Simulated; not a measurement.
# Scatterers in a linear W chain, part 3 of 5

Wanted: T(E), conductance and thermopower of the chain with each of a few defects.

DFT PBE, plane waves, PAW; relaxation of a chain's period (the session's first sound run).

So far, channels at the energy nearest the Fermi level, one spin: step 3 (the perfect wire) 6.

### 5. Relaxation of the scattering region

Level of this step: DFT PBE, plane waves, PAW; relaxation of a junction in a chain, ends held.

System of this step: linear W chain, CO placed at the side, top site. The cell holds 14 atoms: 12 W, 1 C and 1 O. Cell: a = 7.500 Å, b = 7.500 Å, c = 27.517 Å, α = 90.0°, β = 90.0°, γ = 90.0°. Regions: held atoms, 7 atoms (7 W); free atoms, 7 atoms (5 W, 1 C and 1 O). Vacuum lies along a and b. The structure's axis is c.

7 atoms at the defect are free to relax, while 7 stay where the perfect chain has them, so that the ends still repeat as a lead.

The input, input.yaml:

```yaml
crystal:
  lattice:
    - [7.5, 0.0, 0.0]
    - [0.0, 7.5, 0.0]
    - [0.0, 0.0, 27.5165634843]
  atoms:
    - { symbol: W, position: [0.5, 0.5, 0.0] }
    - { symbol: W, position: [0.5, 0.5, 0.083333333] }
    - { symbol: W, position: [0.5, 0.5, 0.166666667] }
    - { symbol: W, position: [0.5, 0.5, 0.25] }
    - { symbol: W, position: [0.5, 0.5, 0.333333333] }
    - { symbol: W, position: [0.5, 0.5, 0.416666667] }
    - { symbol: W, position: [0.5, 0.5, 0.5] }
    - { symbol: W, position: [0.5, 0.5, 0.583333333] }
    - { symbol: W, position: [0.5, 0.5, 0.666666667] }
    - { symbol: W, position: [0.5, 0.5, 0.75] }
    - { symbol: W, position: [0.5, 0.5, 0.833333333] }
    - { symbol: W, position: [0.5, 0.5, 0.916666667] }
    - { symbol: C, position: [0.5, 0.807813333, 0.5] }
    - { symbol: O, position: [0.5, 0.961146667, 0.5], spin: 0.3 }
magnetization:
  spin_polarized: true
kpoints:
  mp_grid: { grid: [1, 1, 3] }
scf:
  occupations: { method: fermi_dirac, width: 0.05 }
hamiltonian:
  xc: pbe
relax:
  constraints: [{ sites: [0, 1, 2, 3, 9, 10, 11] }]
  f_tol: 0.03
  max_steps: 40
```

On the command line:

```console
dft run input.yaml --threads 4 --pin off --max-ram 8192MiB --backend cpu --events-out ev --progress --plain --runs-dir out
```

Numbers of over 12 decimals in the logs are rounded to 6 here.

What it wrote:

```text
[...]
Crystal: 14 atoms, lattice volume = 1547.807 Å³
Basis set: ecut = 420 eV, 30307 PW (Γ), exchange–correlation on 108×108×384 points (8 copies of the dense FFT grid, shifted against one another)
Bands: 107, of which v1, the nominal top of the filled ones, is band 89 counted from 1 (88 counted from 0)
Symmetry: 4 space group operations
[...]
k-points: 2 of 3
[...]
Starting moments: Σ|m| = 0.3 μB on 1 of 14 sites
[...]
SCF iter   1: F=—  HF=-125371.635962 eV  |F-HF|=—  |Δ(HF+E_count)|=         —  Δρ=1.67e-2 (↑1.61e-2 ↓1.67e-2)  dr2=2.45e1  dr2_m=4.98e-2  M=0.035 μB ∫|m|=0.099 μB  β_m=0.30  ethr=3.10e-3  ⟨swp⟩=6.5  Hψ=1595  notcnv=0
[...]
SCF iter  48: F=-125368.353914 eV  HF=-125368.353918 eV  |F-HF|=3.81e-6  |Δ(HF+E_count)|=   3.82e-6  Δρ=7.27e-6 (↑5.75e-6 ↓7.27e-6)  dr2=4.63e-6  dr2_m=2.63e-7  M=1.084 μB ∫|m|=16.567 μB  ethr=1.43e-9  ⟨swp⟩=2.0  Hψ=1316  notcnv=0
[...]
SCF 1 converged in 48 iterations: F = -125368.353914 eV  dr2 = 4.63e-6
[...]
relax step   1: F+E_penalty+E_count = -125368.35391440 eV  Δ(F+E_penalty+E_count) = +0.000e0 eV  max|allowed force component| = 3.434e0 eV/Å  Δτ_max = 0.0000 Å  (48 SCF iters, dr2 threshold 2.25e-5 eV, accepted)
[...]
SCF iter  11: F=-125369.154590 eV  HF=-125369.154595 eV  |F-HF|=4.53e-6  |Δ(HF+E_count)|=   8.89e-5  Δρ=2.24e-5 (↑2.24e-5 ↓1.35e-5)  dr2=1.06e-5  dr2_m=3.74e-6  M=1.231 μB ∫|m|=16.596 μB  ethr=1.42e-8  ⟨swp⟩=2.0  Hψ=1441  notcnv=0
SCF 2 converged in 11 iterations: F = -125369.154590 eV  dr2 = 1.06e-5
relax step   2: F+E_penalty+E_count = -125369.15459017 eV  Δ(F+E_penalty+E_count) = -8.007e-1 eV  max|allowed force component| = 1.342e0 eV/Å  Δτ_max = 0.1970 Å  (11 SCF iters, dr2 threshold 1.00e-4 eV, accepted)
SCF iter   1: F=—  HF=-125369.163640 eV  |F-HF|=—  |Δ(HF+E_count)|=         —  Δρ=1.31e-3 (↑1.31e-3 ↓1.15e-3)  dr2=3.25e-2  dr2_m=4.29e-3  M=1.274 μB ∫|m|=16.576 μB  β_m=0.65  ethr=1.21e-3  ⟨swp⟩=4.0  Hψ=824  notcnv=0
[...]
SCF iter   6: F=-125369.167673 eV  HF=-125369.167701 eV  |F-HF|=2.76e-5  |Δ(HF+E_count)|=   5.24e-5  Δρ=4.12e-5 (↑4.12e-5 ↓2.20e-5)  dr2=4.42e-5  dr2_m=1.21e-5  M=1.271 μB ∫|m|=16.551 μB  ethr=2.58e-8  ⟨swp⟩=2.0  Hψ=1375  notcnv=0
SCF 3 converged in 6 iterations: F = -125369.167673 eV  dr2 = 4.42e-5
relax step   3: F+E_penalty+E_count = -125369.16767300 eV  Δ(F+E_penalty+E_count) = -1.308e-2 eV  max|allowed force component| = 1.817e-1 eV/Å  Δτ_max = 0.0518 Å  (6 SCF iters, dr2 threshold 1.00e-4 eV, accepted)
[... from here on, the SCF cycles and remarks between the steps are left out ...]
relax step   4: F+E_penalty+E_count = -125369.17488001 eV  Δ(F+E_penalty+E_count) = -7.207e-3 eV  max|allowed force component| = 1.662e-1 eV/Å  Δτ_max = 0.0890 Å  (11 SCF iters, dr2 threshold 2.06e-6 eV, accepted)
relax step   5: F+E_penalty+E_count = -125369.19227445 eV  Δ(F+E_penalty+E_count) = -1.739e-2 eV  max|allowed force component| = 2.320e-1 eV/Å  Δτ_max = 0.1429 Å  (8 SCF iters, dr2 threshold 1.73e-6 eV, accepted)
relax step   6: F+E_penalty+E_count = -125369.23442054 eV  Δ(F+E_penalty+E_count) = -4.215e-2 eV  max|allowed force component| = 3.602e-1 eV/Å  Δτ_max = 0.1925 Å  (10 SCF iters, dr2 threshold 4.51e-5 eV, accepted)
relax step   7: F+E_penalty+E_count = -125369.31335523 eV  Δ(F+E_penalty+E_count) = -7.893e-2 eV  max|allowed force component| = 4.152e-1 eV/Å  Δτ_max = 0.1904 Å  (14 SCF iters, dr2 threshold 1.00e-4 eV, accepted)
relax step   8: F+E_penalty+E_count = -125369.44598807 eV  Δ(F+E_penalty+E_count) = -1.326e-1 eV  max|allowed force component| = 4.690e-1 eV/Å  Δτ_max = 0.1950 Å  (15 SCF iters, dr2 threshold 1.00e-4 eV, accepted)
relax step   9: F+E_penalty+E_count = -125369.66499710 eV  Δ(F+E_penalty+E_count) = -2.190e-1 eV  max|allowed force component| = 5.988e-1 eV/Å  Δτ_max = 0.1948 Å  (18 SCF iters, dr2 threshold 1.00e-4 eV, accepted)
relax step  10: F+E_penalty+E_count = -125370.52535321 eV  Δ(F+E_penalty+E_count) = -8.604e-1 eV  max|allowed force component| = 9.993e-1 eV/Å  Δτ_max = 0.1948 Å  (36 SCF iters, dr2 threshold 1.00e-4 eV, accepted)
relax step  11: F+E_penalty+E_count = -125370.73847173 eV  Δ(F+E_penalty+E_count) = -2.131e-1 eV  max|allowed force component| = 9.065e-1 eV/Å  Δτ_max = 0.1946 Å  (7 SCF iters, dr2 threshold 1.00e-4 eV, accepted)
relax step  12: F+E_penalty+E_count = -125370.89817843 eV  Δ(F+E_penalty+E_count) = -1.597e-1 eV  max|allowed force component| = 1.677e0 eV/Å  Δτ_max = 0.1934 Å  (8 SCF iters, dr2 threshold 1.00e-4 eV, accepted)
relax step  13: F+E_penalty+E_count = -125371.02891673 eV  Δ(F+E_penalty+E_count) = -1.307e-1 eV  max|allowed force component| = 2.294e0 eV/Å  Δτ_max = 0.1900 Å  (9 SCF iters, dr2 threshold 1.00e-4 eV, accepted)
relax step  14: F+E_penalty+E_count = -125371.07225946 eV  Δ(F+E_penalty+E_count) = -4.334e-2 eV  max|allowed force component| = 2.573e-1 eV/Å  Δτ_max = 0.0964 Å  (7 SCF iters, dr2 threshold 1.00e-4 eV, accepted)
relax step  15: F+E_penalty+E_count = -125371.07368227 eV  Δ(F+E_penalty+E_count) = -1.423e-3 eV  max|allowed force component| = 2.449e-1 eV/Å  Δτ_max = 0.1683 Å  (10 SCF iters, dr2 threshold 4.14e-6 eV, accepted)
relax step  16: F+E_penalty+E_count = -125371.09441105 eV  Δ(F+E_penalty+E_count) = -2.073e-2 eV  max|allowed force component| = 1.175e-1 eV/Å  Δτ_max = 0.1318 Å  (8 SCF iters, dr2 threshold 3.75e-6 eV, accepted)
relax step  17: F+E_penalty+E_count = -125371.09774389 eV  Δ(F+E_penalty+E_count) = -3.333e-3 eV  max|allowed force component| = 5.421e-2 eV/Å  Δτ_max = 0.0864 Å  (9 SCF iters, dr2 threshold 3.18e-6 eV, accepted)
relax step  18: F+E_penalty+E_count = -125371.09853113 eV  Δ(F+E_penalty+E_count) = -7.872e-4 eV  max|allowed force component| = 6.465e-2 eV/Å  Δτ_max = 0.0644 Å  (10 SCF iters, accepted)
relax step  19: F+E_penalty+E_count = -125371.09859328 eV  Δ(F+E_penalty+E_count) = -6.215e-5 eV  max|allowed force component| = 3.179e-2 eV/Å  Δτ_max = 0.0072 Å  (7 SCF iters, accepted)
SCF iter   1: F=—  HF=-125371.099468 eV  |F-HF|=—  |Δ(HF+E_count)|=         —  Δρ=3.27e-5 (↑3.27e-5 ↓2.75e-5)  dr2=2.65e-5  dr2_m=3.16e-6  M=1.497 μB ∫|m|=24.786 μB  β_m=0.65  ethr=6.28e-8  ⟨swp⟩=3.0  Hψ=877  notcnv=0  defer=6
[...]
SCF iter   5: F=-125371.098606 eV  HF=-125371.098606 eV  |F-HF|=7.28e-9  |Δ(HF+E_count)|=   6.93e-8  Δρ=9.01e-7 (↑8.73e-7 ↓9.01e-7)  dr2=2.90e-8  dr2_m=8.37e-9  M=1.498 μB ∫|m|=24.786 μB  ethr=3.65e-11  ⟨swp⟩=2.5  Hψ=1450  notcnv=0
SCF 20 converged in 5 iterations: F = -125371.098606 eV  dr2 = 2.90e-8
relax step  20: F+E_penalty+E_count = -125371.09860610 eV  Δ(F+E_penalty+E_count) = -1.281e-5 eV  max|allowed force component| = 1.341e-3 eV/Å  Δτ_max = 0.0012 Å  (5 SCF iters, accepted)
NSCF: frozen V_eff on 2 k-points
the band table was solved once a step of the walk had ended and its energy, with any forces and stress, was formed, with the checks that follow a solve (1911 applications of the Hamiltonian). They found nothing against the state; the energy, forces and stress were not computed again (output.eigenvalues in the input reference)
an SCF from ferrimagnetic starting moments (-1.64, 1.78, -1.62, 2.05, 1.28, -2.00, 1.41, -2.00, 1.28, 2.05, -1.62, 1.78, 0.00, 0.30 Bohr magnetons, atom by atom) was not made, so that it is not known whether that order lies lower: the deck asks for what bars it, or types moments that do (magnetization.spin_polarized, in the input reference, names some of the keys), or the run goes by scf.lower_state_search: light, the default, which as a rule tries one only behind a close that has lost an order of both signs, or on which an open d or half-filled 4f shell of a PAW file has lost a moment that was set nearer to Hund's than to what is left; [rest of the remark cut]
SCF converged after 5 iterations
Magnetization: 1.4979 μB (89.7489 up, 88.2511 down)
Absolute magnetization: 24.7883 μB (∫|ρ↑−ρ↓|, with the PAW one-centre terms)
[...]
Per-site moments (μB) at R_I (Å): [(-1.131001, 0.945882), (1.234271, 0.945882), (-1.115952, 0.945882), (1.430905, 0.945882), (-0.819392, 0.908881), (0.700334, 0.908881), (-0.679296, 0.797220), (0.700334, 0.908881), (-0.819392, 0.908881), (1.430905, 0.945882), (-1.115952, 0.945882), (1.234271, 0.945882), (-0.00475575, 0.484666), (-0.042640, 0.484666)]
Free energy (F): -125371.098606 eV
[...]
Internal energy: -125370.960927 eV  (E = F + TS)
E sigma→0 (E₀):  -125371.029766 eV
Entropy (-TS):   -0.137679 eV (-9.834 meV/atom)
Fermi energy:    -0.953267 eV
[...]
--- Forces (eV/Å), atoms counted from 1 ---
  atom   1  W      0.00000000    -0.09114457     0.00000000
  atom   2  W      0.00000000     0.08170381    -0.51021165
  atom   3  W      0.00000000     0.03319819     1.58918773
  atom   4  W     -0.00000000    -0.06898256     1.01463645
  atom   5  W      0.00000000     0.00030676    -0.00130469
  atom   6  W      0.00000000    -0.00065594     0.00134071
  atom   7  W      0.00000000     0.00064906     0.00000000
  atom   8  W      0.00000000    -0.00065594    -0.00134071
  atom   9  W      0.00000000     0.00030676     0.00130469
  atom  10  W     -0.00000000    -0.06898256    -1.01463645
  atom  11  W      0.00000000     0.03319819    -1.58918773
  atom  12  W      0.00000000     0.08170381     0.51021165
  atom  13  C      0.00000000     0.00033153     0.00000000
  atom  14  O      0.00000000    -0.00083723     0.00000000
  max |Σ_I F_I| component: 1.39e-4 eV/Å
--- Band table (eV) ---
  k-point 0 ↑: bands = [... 85 lower, -1.3177, -1.2509, -1.2310, -1.0813, -1.0773, -0.7832, -0.6532, -0.4676, ... 14 higher]
  k-point 1 ↑: bands = [... 85 lower, -1.2468, -1.2303, -1.0959, -1.0872, -1.0066, -0.8200, -0.6124, -0.5136, ... 14 higher]
  k-point 0 ↓: bands = [... 85 lower, -1.1545, -1.0812, -1.0398, -1.0335, -0.7919, -0.5622, -0.3447, -0.2944, ... 14 higher]
  k-point 1 ↓: bands = [... 85 lower, -1.1849, -1.0529, -1.0338, -0.9233, -0.7605, -0.5440, -0.5083, -0.2768, ... 14 higher]
--- Relaxed structure (20 steps of the walk, 20 accepted, 0 SCFs on fresh bases) ---
  F+E_penalty+E_count = -125371.09860610 eV   max|allowed force component| = 1.341e-3 eV/Å
  atoms:
    - { symbol: W, position: [0.5, 0.5, 0.0] }
    - { symbol: W, position: [0.5, 0.5, 0.083333333] }
    - { symbol: W, position: [0.5, 0.5, 0.166666667] }
    - { symbol: W, position: [0.5, 0.5, 0.250000] }
    - { symbol: W, position: [0.5, 0.613862, 0.342308] }
    - { symbol: W, position: [0.5, 0.433670, 0.405550] }
    - { symbol: W, position: [0.5, 0.458300, 0.500000] }
    - { symbol: W, position: [0.5, 0.433670, 0.594450] }
    - { symbol: W, position: [0.5, 0.613862, 0.657692] }
    - { symbol: W, position: [0.5, 0.5, 0.750000] }
    - { symbol: W, position: [0.5, 0.5, 0.833333333] }
    - { symbol: W, position: [0.5, 0.5, 0.916666667] }
    - { symbol: C, position: [0.5, 0.715987, 0.500000] }
    - { symbol: O, position: [0.5, 0.872647, 0.500000] }
```

It took 7.4 min on 4 threads of Intel Xeon Platinum 8488C (Sapphire Rapids), shared host; peak memory 3.3 GiB; 23 min of CPU time.

Step by step:

```
step  energy less that of the first step (eV)  largest force component (eV/Å)
   1                                   0.0000                          3.4336
   2                                  -0.8007                          1.3416
   3                                  -0.8138                          0.1817
   4                                  -0.8210                          0.1662
   5                                  -0.8384                          0.2320
   6                                  -0.8805                          0.3602
   7                                  -0.9594                          0.4152
   8                                  -1.0921                          0.4690
   9                                  -1.3111                          0.5988
  10                                  -2.1714                          0.9993
  11                                  -2.3846                          0.9065
  12                                  -2.5443                          1.6766
  13                                  -2.6750                          2.2944
  14                                  -2.7183                          0.2573
  15                                  -2.7198                          0.2449
  16                                  -2.7405                          0.1175
  17                                  -2.7438                          0.0542
  18                                  -2.7446                          0.0646
  19                                  -2.7447                          0.0318
  20                                  -2.7447                          0.0013
```

The run keeps the 4 symmetry operations that it works with, so distortions that break them were not tested.

The atoms that moved most (Å):

```
atom     dx      dy      dz  length
  W5  0.000   0.854   0.247   0.889
  W9  0.000   0.854  -0.247   0.889
 C13  0.000  -0.689   0.000   0.689
 O14  0.000  -0.664   0.000   0.664
  W6  0.000  -0.497  -0.306   0.584
  W8  0.000  -0.497   0.306   0.584
  W7  0.000  -0.313   0.000   0.313
```

Final coordinates:

```cif
data_structure
_symmetry_space_group_name_H-M 'P 1'
_symmetry_Int_Tables_number 1
_cell_length_a 7.5000
_cell_length_b 7.5000
_cell_length_c 27.5166
_cell_angle_alpha 90.000
_cell_angle_beta 90.000
_cell_angle_gamma 90.000
_cell_volume 1547.81
loop_
_atom_site_label
_atom_site_type_symbol
_atom_site_fract_x
_atom_site_fract_y
_atom_site_fract_z
_atom_site_occupancy
W1 W 0.50000 0.50000 0.00000 1
W2 W 0.50000 0.50000 0.08333 1
W3 W 0.50000 0.50000 0.16667 1
W4 W 0.50000 0.50000 0.25000 1
W5 W 0.50000 0.61386 0.34231 1
W6 W 0.50000 0.43367 0.40555 1
W7 W 0.50000 0.45830 0.50000 1
W8 W 0.50000 0.43367 0.59445 1
W9 W 0.50000 0.61386 0.65769 1
W10 W 0.50000 0.50000 0.75000 1
W11 W 0.50000 0.50000 0.83333 1
W12 W 0.50000 0.50000 0.91667 1
C13 C 0.50000 0.71599 0.50000 1
O14 O 0.50000 0.87265 0.50000 1
```

This step gave:

```
energy at zero smearing : -125371.0298 eV
total moment            : 1.498 μB
absolute moment         : 24.79 μB
```

Site moment by atom:

```
atom  site moment (μB)
  W1             -1.13
  W2              1.23
  W3             -1.12
  W4              1.43
  W5             -0.82
  W6              0.70
  W7             -0.68
  W8              0.70
  W9             -0.82
 W10              1.43
 W11             -1.12
 W12              1.23
 C13              0.00
 O14             -0.04
```

The largest force component on a free atom ends at 0.001 eV/Å, under the limit of 0.03. C ends nearest to O at 1.17 Å and W at 1.93 Å. 4 atoms of the wire itself, hydrogen apart, moved by over 0.45 Å, up to 0.89 Å.

(Continued in part 4 of 5.)

[Logs are printed without paths, hosts, clocks, repeated set-up lines and the standing remarks that a program may print on its own settings, such as how far it seeks lower states.]

[Hosts, paths, dates, database ids (printed as entryN), source tags and the programs' standing remarks are cut or masked in the printed files.]
